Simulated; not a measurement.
**What other settings do to the phonons of Mg3SnO (built on the sites of a database entry of Sr3SnO)**

Which inputs matter for the phonons of Mg3SnO (built on the sites of a database entry of Sr3SnO), and which break the run?

Calculated with an electronic-structure code; DFT RPBE, scalar-relativistic, plane waves, PAW.

The structure was built from a prototype and need not be the compound's stable phase.

## 1. Starting point

The structure is cubic, space group Pm-3m (No. 221). The conventional cell has a = 4.437 Å, b = 4.437 Å, c = 4.437 Å, α = 90.00°, β = 90.00°, γ = 90.00°. Nearest to Mg lie 2 O at 2.22 Å. Sn has 12 Mg at 3.14 Å nearest. Nearest to O lie 6 Mg at 2.22 Å. Farther neighbours and most contacts between anions are not listed.

## 2. Modes at Γ

The cell comes from relaxations at this level that are not shown. The zone centre comes first: it holds the modes that light can see, as far as symmetry allows. No field response is asked, since the mesh shows no gap.

Contents of input.yaml:

```yaml
crystal:
  lattice:
    - [4.4372553971, 0.0, 0.0]
    - [0.0, 4.4372553971, 0.0]
    - [0.0, 0.0, 4.4372553971]
  atoms:
    - { symbol: Mg, position: [0.0, 0.5, 0.5] }
    - { symbol: Mg, position: [0.5, 0.0, 0.5] }
    - { symbol: Mg, position: [0.5, 0.5, 0.0] }
    - { symbol: Sn, position: [0.0, 0.0, 0.0] }
    - { symbol: O, position: [0.5, 0.5, 0.5] }
kpoints:
  mp_grid: { grid: [8, 8, 8] }
hamiltonian:
  xc: rpbe
scf:
  occupations: { method: methfessel_paxton, width: 0.2 }
output:
  eigenvalues: true
phonons:
  method: dfpt
```

Run with:

```console
dft run input.yaml --threads 8 --pin off --max-ram 14336MiB --backend cpu --events-out ev --progress --plain --runs-dir out
```

Numbers of over 12 decimals in the logs are rounded to 6 here.

Log:

```text
zone centre: on kpoints.mp_grid the ground state, and the responses unless they are solved on pairs of k-points, stand on 125 of the mesh's 512 k-points, reduced under 8 symmetry operations, with k and −k counted as one. Each operation leaves every solved displacement unchanged or reverses it
Engine: dft, x86_64-unknown-linux-gnu
Pseudopotentials: kind: paw
Pseudopotential: Mg, paw, valence charge 10, recommended cutoff 420 eV (normal), Mg.paw
Pseudopotential: Sn, paw, valence charge 14, recommended cutoff 420 eV (normal), Sn.paw
Pseudopotential: O, paw, valence charge 6, recommended cutoff 420 eV (normal), O.paw
Functional definition: RPBE
  parameter kappa = 0.804
  parameter beta = 0.066725
  exchange = rpbe_x(kappa = kappa, mu = beta*pi^2/3)
  correlation = pbe_c(beta = beta)
Crystal: 5 atoms, lattice volume = 87.366 Å³
Basis set: ecut = 420 eV, 1743 PW (Γ), exchange–correlation on 60×60×60 points (8 copies of the dense FFT grid, shifted against one another)
Bands: 30, of which v1, the nominal top of the filled ones, is band 25 counted from 1 (24 counted from 0)
Symmetry: 48 space group operations
k-points: 125 of 512 (irreducible under 8 space group operations)
Non-local potential: Mg, projectors of the file, l = 0: 3, l = 1: 2, l = 2: 1
Non-local potential: Sn, projectors of the file, l = 0: 2, l = 1: 2, l = 2: 2, l = 3: 2
Non-local potential: O, projectors of the file, l = 0: 2, l = 1: 2, l = 2: 1
PAW form: soft (Blöchl's): semilocal exchange-correlation on the pseudo side does not see the compensation charge
PAW frozen core: Mg, regenerated for the run's functional, and the local potential with it (the file was generated under x = pbe(κ = 0.804, μ = 0.219515), c = pbe(β = 0.066725))
PAW frozen core: Sn, regenerated for the run's functional, and the local potential with it (the file was generated under x = pbe(κ = 0.804, μ = 0.219515), c = pbe(β = 0.066725))
PAW frozen core: O, regenerated for the run's functional, and the local potential with it (the file was generated under x = pbe(κ = 0.804, μ = 0.219515), c = pbe(β = 0.066725))
PAW one-centre angular grid: Mg, 110 points (default); XC on 64 Gauss nodes
PAW one-centre angular grid: Sn, 590 points (default); XC on 64 Gauss nodes
PAW one-centre angular grid: O, 110 points (default); XC on 64 Gauss nodes
Initial density: superposition of atomic densities (neutral atoms: chi_scale 0, normalization atom), corrected by the library's trained network
Initial wavefunctions: pseudopotential atomic-orbital guess
Functional: x = rpbe, c = pbe(β = 0.066725)
SCF iter   1: F=—  HF=-12384.355175 eV  |F-HF|=—  |Δ(HF+E_count)|=         —  Δρ=5.23e-3  dr2=6.09e-2  ethr=1.77e-3  ⟨swp⟩=6.2  Hψ=17295  notcnv=0
preconditioner: auto → Kerker (q_TF=auto, 2.486 Å⁻¹)  [metal: Δε(μ)=0.106 eV  Ē_g=7.533 eV  σ=0.200 eV  W_gap=0.43  n_scr=26 (ndim 8)  ℏωp=14.9 eV  f_vac=0.000  D(μ)=0.66/eV (n_scr^D=0)]
SCF iter   2: F=—  HF=-12384.344296 eV  |F-HF|=—  |Δ(HF+E_count)|=   1.09e-2  S|Δr|=    0.00e0  Δρ=2.92e-3  dr2=2.27e-2  ethr=1.22e-4  ⟨swp⟩=1.2  Hψ=4776  notcnv=0  defer=1
preconditioner: auto → Resta (q_TF=auto, 2.486 Å⁻¹)  ε∞=4.9  [insulator: Δε(μ)=0.138 eV  Ē_g=7.563 eV  σ=0.200 eV  W_gap=0.55  n_scr=26 (ndim 8)  ℏωp=14.9 eV  f_vac=0.000  D(μ)=0.68/eV (n_scr^D=0)  ε∞_Penn≈4.9]
SCF iter   3: F=—  HF=-12384.338551 eV  |F-HF|=—  |Δ(HF+E_count)|=   5.75e-3  S|Δr|=    0.00e0  Δρ=1.77e-3  dr2=6.58e-3  ethr=4.54e-5  ⟨swp⟩=2.0  Hψ=4481  notcnv=0  defer=1
SCF iter   4: F=—  HF=-12384.336909 eV  |F-HF|=—  |Δ(HF+E_count)|=   1.64e-3  S|Δr|=    0.00e0  Δρ=6.38e-4  dr2=3.10e-4  ethr=1.32e-5  ⟨swp⟩=2.0  Hψ=4358  notcnv=0  defer=9
SCF iter   5: F=—  HF=-12384.336857 eV  |F-HF|=—  |Δ(HF+E_count)|=   5.20e-5  S|Δr|=    0.00e0  Δρ=1.65e-4  dr2=3.30e-5  ethr=6.20e-7  ⟨swp⟩=2.0  Hψ=4711  notcnv=0  defer=6
SCF iter   6: F=—  HF=-12384.336858 eV  |F-HF|=—  |Δ(HF+E_count)|=   6.83e-7  S|Δr|=    0.00e0  Δρ=2.07e-5  dr2=4.64e-7  ethr=6.61e-8  ⟨swp⟩=2.0  Hψ=4602  notcnv=0  defer=9
SCF iter   7: F=—  HF=-12384.336857 eV  |F-HF|=—  |Δ(HF+E_count)|=   9.23e-7  S|Δr|=    0.00e0  Δρ=5.38e-6  dr2=1.69e-8  ethr=9.27e-10  ⟨swp⟩=2.0  Hψ=5329  notcnv=0  defer=9
SCF iter   8: F=—  HF=-12384.336857 eV  |F-HF|=—  |Δ(HF+E_count)|=   3.86e-9  S|Δr|=    0.00e0  Δρ=1.31e-6  dr2=1.33e-9  ethr=3.38e-11  ⟨swp⟩=2.0  Hψ=6822  notcnv=0  defer=9
SCF iter   9: F=—  HF=-12384.336857 eV  |F-HF|=—  |Δ(HF+E_count)|=  2.67e-10  S|Δr|=    0.00e0  Δρ=3.02e-7  dr2=8.16e-11  ethr=2.66e-12  ⟨swp⟩=2.6  Hψ=6196  notcnv=0  defer=9
SCF iter  10: F=-12384.336857 eV  HF=-12384.336857 eV  |F-HF|=0.00e0  |Δ(HF+E_count)|=  2.00e-11  S|Δr|=    0.00e0  Δρ=4.03e-8  dr2=1.29e-12  ethr=1.00e-12  ⟨swp⟩=8.7  Hψ=18483  notcnv=0
SCF 1 converged in 10 iterations: F = -12384.336857 eV  dr2 = 1.29e-12
  greatest PAW one-centre occupation: 1.000 electrons in one spin orbital (limit 2), on the Mg atom at site 1 (counted from 0), in its partial waves of l = 0
DFPT response loops at Γ: preconditioner auto → Kerker (q_TF=auto, 2.486 Å⁻¹) (partly filled bands, converged f_vac=0.000); β = 1.00, the filter's whole step (`scf.mixing.beta` (0.50) is not read by the response loops under this deck's `scf.mixing.preconditioner`; to damp them name `kerker` or `kerker_dos`, under which they read `scf.mixing.beta`, and type it under 1.00, their step now; both keys bind the ground state too); Broyden in place of MSR1
SCF converged after 10 iterations
Stability not checked: this state was not tested for a lower state beside it, because cold or Methfessel-Paxton smearing, or corrected tetrahedra, fill the levels in a way that the test cannot read (fill_not_monotonic; see scf.lower_state_search)
Free energy (F): -12384.336857 eV
Harris-Foulkes:  -12384.336857 eV  (|F-HF|=0.00e0)
Internal energy: -12384.337571 eV  (E = F + TS)
E sigma→0 (E₀):  -12384.337036 eV
Entropy (-TS):   0.000714 eV (0.143 meV/atom)
Fermi energy:    9.236050 eV
--- Per-component energies (eV) ---
  E_band       = -1087.969056
  E_kinetic    = 591.583941
  E_local      = -5708.866667  (includes V_loc(G=0)·N_el)
  E_nonlocal   = 299.642362
  E_hartree    = 2255.005587
  E_xc         = -545.533069
  E_vxc        = -303.583861  (∫ρ·V_xc dr)
  E_paw        = -5191.188440  (= ΣΔE_a)
  E_vpaw       = -476.758323  (= ΣTr[D̂ρ^β])
  E_aug_tail   = 0.002350  (compensation charges beyond the density's cutoff)
  E_ewald      = -4084.912385
  E_core_change = -0.071250  (= ΣΔE_core)
  E_smearing   = 0.000714  (= −TS)
  E_closure    = -0.000000  (closes the sum)
  Σ components = -12384.336857   (vs F -12384.336857, Δ=0.00e0)
--- Band table (eV; the first three rows and the last of 125) ---
  k-point 0: bands = [... 21 lower, 3.7506, 8.8618, 8.8618, 8.8618, 9.8213, 9.8213, 10.6582, 15.1470, ... 1 higher]
  k-point 1: bands = [... 21 lower, 3.7748, 7.7378, 8.8465, 8.8465, 9.9283, 10.3668, 11.6473, 14.3444, ... 1 higher]
  k-point 2: bands = [... 21 lower, 3.8349, 6.3900, 8.8022, 8.8022, 10.2397, 10.9429, 13.5732, 13.5732, ... 1 higher]
  k-point 124: bands = [... 21 lower, 3.3278, 5.9333, 5.9333, 5.9333, 10.7044, 10.7044, 10.7044, 12.7056, ... 1 higher]
--- Phonons (Γ-DFPT): 4 representative perturbations + reference, on 125 of 512 k-points (Σ response iterations 13) ---
  k mesh reduced under 8 symmetry operations, with k and −k counted as one. Each operation leaves every solved displacement unchanged or reverses it
  ASR residual: 1.003e-3 → 0.000e0 eV/Å²; symmetrization residual: 4.796e-6 eV/Å²
  ASR residual per site (eV/Å²): 7.65e-4 7.65e-4 7.65e-4 3.74e-5 1.00e-3
  Γ frequencies (cm⁻¹): 0.00 0.00 0.00 144.08 144.08 144.08 172.51 172.51 172.51 247.41 247.41 247.41 281.53 281.53 281.53
  non-analytic LO–TO correction: not included (Born effective charges unavailable; polar crystals: no LO–TO splitting at Γ)
```

Elapsed: 15 s, on 8 threads of Intel Xeon Platinum 8375C at 2.90GHz (Ice Lake), shared host; peak memory 1.4 GiB.

This step gave:

* volume per atom: 17.47 Å³
* gap on the k-mesh: 0 eV
* sum-rule residual before enforcement: 0.001003 eV/Å²
* point group: m-3m
* highest optical mode at the zone centre (no LO-TO term): 281.5 cm⁻¹
* lowest optical zone-centre mode: 144.1 cm⁻¹

Patterns of degenerate modes are one choice out of their space. Modes at Γ, with each element's share of the kinetic energy:

```
mode  frequency (cm⁻¹)  symmetry  Mg %  Sn %  O %
   1               0.0  acoustic    35    57    8
   2               0.0  acoustic    35    57    8
   3               0.0  acoustic    35    57    8
   4             144.1       T1u    58    40    1
   5             144.1       T1u    58    40    1
   6             144.1       T1u    58    40    1
   7             172.5       T2u   100     0    0
   8             172.5       T2u   100     0    0
   9             172.5       T2u   100     0    0
  10             247.4       T1u    40     1   59
  11             247.4       T1u    40     1   59
  12             247.4       T1u    40     1   59
  13             281.5       T1u    66     1   32
  14             281.5       T1u    66     1   32
  15             281.5       T1u    66     1   32
```

Displacements in mode 5 (144.1 cm⁻¹), the largest set to 1:
```
Mg1  0.00 -0.86 -0.79
Mg2  0.00 -1.00 -0.79
Mg3  0.00 -0.86 -0.92
Sn4  0.00  0.59  0.55
O5   0.00 -0.27 -0.25
```

Displacements in mode 14 (281.5 cm⁻¹), the largest set to 1:
```
Mg1  0.00 -0.36 -0.15
Mg2  0.00  1.00 -0.15
Mg3  0.00 -0.36  0.42
Sn4  0.00  0.07  0.03
O5   0.00 -0.97 -0.40
```

Before it was imposed, the acoustic sum rule was missed by 0.0010 eV/Å². Small misses are needed for a sound result but don't prove that mesh and cutoff are converged. The lowest optical mode is real, 144 cm⁻¹.

## 3. Phonons on a q mesh

Stability and thermal properties need the whole zone. Linear response on a 4×4×4 q mesh gives force constants as far as a supercell of that size would.

input.yaml, as its differences from that of step 2:

```diff
@@ -21 +21,8 @@
   method: dfpt
+  qmesh: [4, 4, 4]
+  temperatures: { t_max: 1000, t_step: 50 }
+  qpath:
+    path:
+      - [[0.0, 0.0, 0.0], [0.0, 0.5, 0.0], [0.5, 0.5, 0.0], [0.0, 0.0, 0.0], [0.5, 0.5, 0.5], [0.0, 0.5, 0.0]]
+      - [[0.5, 0.5, 0.5], [0.5, 0.5, 0.0]]
+    npoints: 10
```

Log:

```text
[...]
Crystal: 5 atoms, lattice volume = 87.366 Å³
Basis set: ecut = 420 eV, 1743 PW (Γ), exchange–correlation on 60×60×60 points (8 copies of the dense FFT grid, shifted against one another)
Bands: 30, of which v1, the nominal top of the filled ones, is band 25 counted from 1 (24 counted from 0)
Symmetry: 48 space group operations
k-points: 35 of 512
[...]
SCF iter   1: F=—  HF=-12384.355209 eV  |F-HF|=—  |Δ(HF+E_count)|=         —  Δρ=5.22e-3  dr2=6.09e-2  ethr=1.77e-3  ⟨swp⟩=6.6  Hψ=4961  notcnv=0
[...]
SCF iter  10: F=-12384.336857 eV  HF=-12384.336857 eV  |F-HF|=1.82e-12  |Δ(HF+E_count)|=  2.00e-11  S|Δr|=    0.00e0  Δρ=4.05e-8  dr2=1.32e-12  ethr=1.00e-12  ⟨swp⟩=8.6  Hψ=5063  notcnv=0
SCF 1 converged in 10 iterations: F = -12384.336857 eV  dr2 = 1.32e-12
[...]
iter 1 solved again at ethr=1.50e-8 eV; its pass at ethr=3.10e-3 eV (dr2=7.50e-6 eV) is discarded
SCF iter   1: F=—  HF=-12384.336857 eV  |F-HF|=—  |Δ(HF+E_count)|=         —  Δρ=3.74e-7  dr2=7.63e-11  ethr=1.50e-8  ⟨swp⟩=4.0  Hψ=7825  notcnv=0
eigensolver tolerance schedule: the retry pair's looser diagonalisation over-reported the residual by 98369.50 of it (diagonalisation noise at 0.91 of the residual, at the tolerance the schedule requests for it); recorded, not acted on — ethr = c·dr2/N_el stays at c = 1.0e-1
[...]
SCF iter   2: F=—  HF=-12384.336857 eV  |F-HF|=—  |Δ(HF+E_count)|=   1.72e-7  S|Δr|=    0.00e0  Δρ=2.88e-7  dr2=4.95e-11  ethr=1.00e-12  ⟨swp⟩=3.0  Hψ=2301  notcnv=0
[...]
SCF iter   4: F=-12384.336857 eV  HF=-12384.336857 eV  |F-HF|=5.46e-12  |Δ(HF+E_count)|=  1.09e-11  S|Δr|=    0.00e0  Δρ=6.76e-8  dr2=2.35e-12  ethr=1.00e-12  ⟨swp⟩=4.5  Hψ=2724  notcnv=0
SCF 2 converged in 4 iterations: F = -12384.336857 eV  dr2 = 2.35e-12
[...]
phonons: the bands overlap, so this run is a metal and interpolates without the dipole-dipole term. If the crystal is really an insulator or semiconductor, its LO-TO splitting is missing
NSCF: frozen V_eff on 35 k-points
WARN: eigensolver did not converge (k=0): 1 band(s) unlocked after 20 sweeps at ethr=1.25e-12 eV (storage-precision floor; scheduled 1.00e-12 eV) (lowest unlocked band 29, counted from 0; max residual 3.36e-6 eV among the unlocked bands, 3.70e-6 eV over every band; other slots of this pass that fall short are told together in one closing line; warning suppressed until the next SCF loop or pass starts)
WARN: eigensolver did not converge in 3 slots of this pass, the one above among them; of largest residual over every band (k=31): 1 band(s) unlocked (lowest unlocked band 29, counted from 0; max residual 3.32e-5 eV among the unlocked bands, 3.32e-5 eV over every band); of lowest unlocked band (k=0): band 29
[...]
DFPT response loops at q = (0, 0, 0) (fractional): preconditioner auto → Kerker (q_TF=auto, 2.486 Å⁻¹) (partly filled bands, converged f_vac=0.000); β = 1.00, the filter's whole step (`scf.mixing.beta` (0.50) is not read by the response loops under this deck's `scf.mixing.preconditioner`; to damp them name `kerker` or `kerker_dos`, under which they read `scf.mixing.beta`, and type it under 1.00, their step now; both keys bind the ground state too); Broyden in place of MSR1
[...]
SCF converged after 10 iterations
[...]
Free energy (F): -12384.336857 eV
[...]
Internal energy: -12384.337571 eV  (E = F + TS)
E sigma→0 (E₀):  -12384.337036 eV
Entropy (-TS):   0.000714 eV (0.143 meV/atom)
Fermi energy:    9.236050 eV
[...]
--- Band table (eV; the first three rows and the last of 35) ---
  k-point 0: bands = [... 21 lower, 3.7506, 8.8618, 8.8618, 8.8618, 9.8213, 9.8213, 10.6582, 15.1470, ... 1 higher]
  k-point 1: bands = [... 21 lower, 3.7748, 7.7378, 8.8465, 8.8465, 9.9283, 10.3668, 11.6473, 14.3444, ... 1 higher]
  k-point 2: bands = [... 21 lower, 3.8349, 6.3900, 8.8022, 8.8022, 10.2397, 10.9429, 13.5732, 13.5732, ... 1 higher]
  k-point 34: bands = [... 21 lower, 3.3278, 5.9333, 5.9333, 5.9333, 10.7044, 10.7044, 10.7044, 12.7056, ... 1 higher]
--- Phonons (Γ-DFPT): 4 representative perturbations + reference (Σ response iterations 13) ---
  ASR residual: 9.999e-4 → 0.000e0 eV/Å²; symmetrization residual: 5.167e-6 eV/Å²
  ASR residual per site (eV/Å²): 7.67e-4 7.67e-4 7.67e-4 4.11e-5 1.00e-3
[...]
--- Phonons (arbitrary-q DFPT): 10 irreducible q on the 4×4×4 mesh ---
  q = [0.0000, 0.0000, 0.0000] (star 1, of the zone-centre solve; hermiticity 2.14e-6, symmetrization 1.82e-11): -0.00 0.00 0.00 144.08 144.08 144.08 172.51 172.51 172.51 247.41 247.41 247.41 281.53 281.53 281.53
  q = [0.0000, 0.0000, 0.2500] (star 6, 9 solved perturbations in 1560 linear systems a pass and spin channel, the states on 200 of 512 k-point pairs; hermiticity 1.62e-6, symmetrization 1.09e-12): 59.80 59.80 84.25 141.06 141.06 173.94 177.04 178.09 178.09 258.52 258.52 266.58 278.26 278.26 307.21
[...]
q = [0.0000, 0.2500, -0.5000] (star 12, 15 solved perturbations on 200 of 512 k-point pairs; hermiticity 1.86e-6, symmetrization 8.53e-11): 86.53 87.39 95.87 131.31 145.91 155.61 185.64 185.83 212.32 221.36 244.46 266.39 268.99 318.22 322.65
[...]
sum rule: each row above includes the acoustic sum rule's correction from the zone centre's row sums; it moved no ω² by more than (4.12 cm⁻¹)²
  mesh force constants: q→R imaginary residual 1.67e-18; ASR residual 9.999e-4 → 0.000e0 eV/Å²; symmetrization residual 2.665e-15 eV/Å²
  interpolated dispersion: 62 rows × 15 modes
  density of states and harmonic sums: on the 16×16×16 q-mesh, interpolated from the force constants of a 4×4×4 supercell (no non-analytic term)
  largest difference from the sums on the solved wave vectors: F 1.32e-2 eV, S 1.72e-5 and C_V 3.98e-6 eV/K
  zero-point energy: 0.179231 eV/cell   skipped modes (ω ≤ 0): 3   left out of the sums: 4.88e-5 of the cell's modes: C_V's classical limit lies that fraction below 3 k_B per atom; for a crystal, a wire or a layer, F and S can be off by more, and a phonons.interpolated_qmesh denser along its periods is the remedy for the sampling
```

The job ended after 6 min (8 threads; peak memory 3.1 GiB).

This step gave:

```yaml
sum_rule_residual_before_enforcement: 1.00e-3 eV/Å²
lowest_frequency_on_the_path: 0 cm⁻¹
highest_frequency_on_the_path_or_at_a_solved_wavevector: 369.7 cm⁻¹
mean_frequency: 192.8 cm⁻¹
debye_temperature_second_moment: 386 K
logarithmic_mean_frequency: 174.8 cm⁻¹
lowest_mode_on_the_q_mesh_acoustic_modes_at_gamma_apart: 58.91 cm⁻¹
zero_point_energy_per_atom: 35.85 meV
heat_capacity_at_300_k: 23.02 J/(mol atoms K)
vibrational_entropy_at_300_k: 30.34 J/(mol atoms K)
```

Frequencies (cm⁻¹) solved at each irreducible wavevector; negative means imaginary. Frequencies by wavevector, by row:

```
q in reciprocal lattice units  star  mode 1  mode 2  mode 3  mode 4  mode 13  mode 14  mode 15
                        0 0 0     1       0       0       0   144.1    281.5    281.5    281.5
                     0 0 0.25     6    59.8    59.8    84.2   141.1    278.3    278.3    307.2
                     0 0 -0.5     3    88.8    88.8     119   131.4    285.5    285.5    355.1
                  0 0.25 0.25    12    58.9    73.8   109.5     141    272.6    299.2    327.7
                  0 0.25 -0.5    12    86.5    87.4    95.9   131.3      269    318.2    322.6
                  0 -0.5 -0.5     3    59.1    79.9    79.9    97.5    262.6      294    346.8
               0.25 0.25 0.25     8    80.4    80.4   105.4   134.5    268.5    301.9    327.9
               0.25 0.25 -0.5    12    82.3    93.8   102.6     125    284.3    284.4      347
               0.25 -0.5 -0.5     6      94      94    97.9    99.7    265.6    265.6      368
               -0.5 -0.5 -0.5     1   100.5   100.5   100.5   105.6    284.5    284.5      365
```

Symmetry leaves 10 wavevectors to solve. The lowest mode among them, the acoustic zeros apart, lies at q = (0, 0.25, 0.25) and is real, 58.9 cm⁻¹.

(Part 1 of 2 ends here.)

[Logs are printed without paths, hosts, clocks, repeated set-up lines and the standing remarks that a program may print on its own settings, such as how far it seeks lower states.]

[Hosts, paths, dates, database ids (printed as entryN), source tags and the programs' standing remarks are cut or masked in the printed files.]
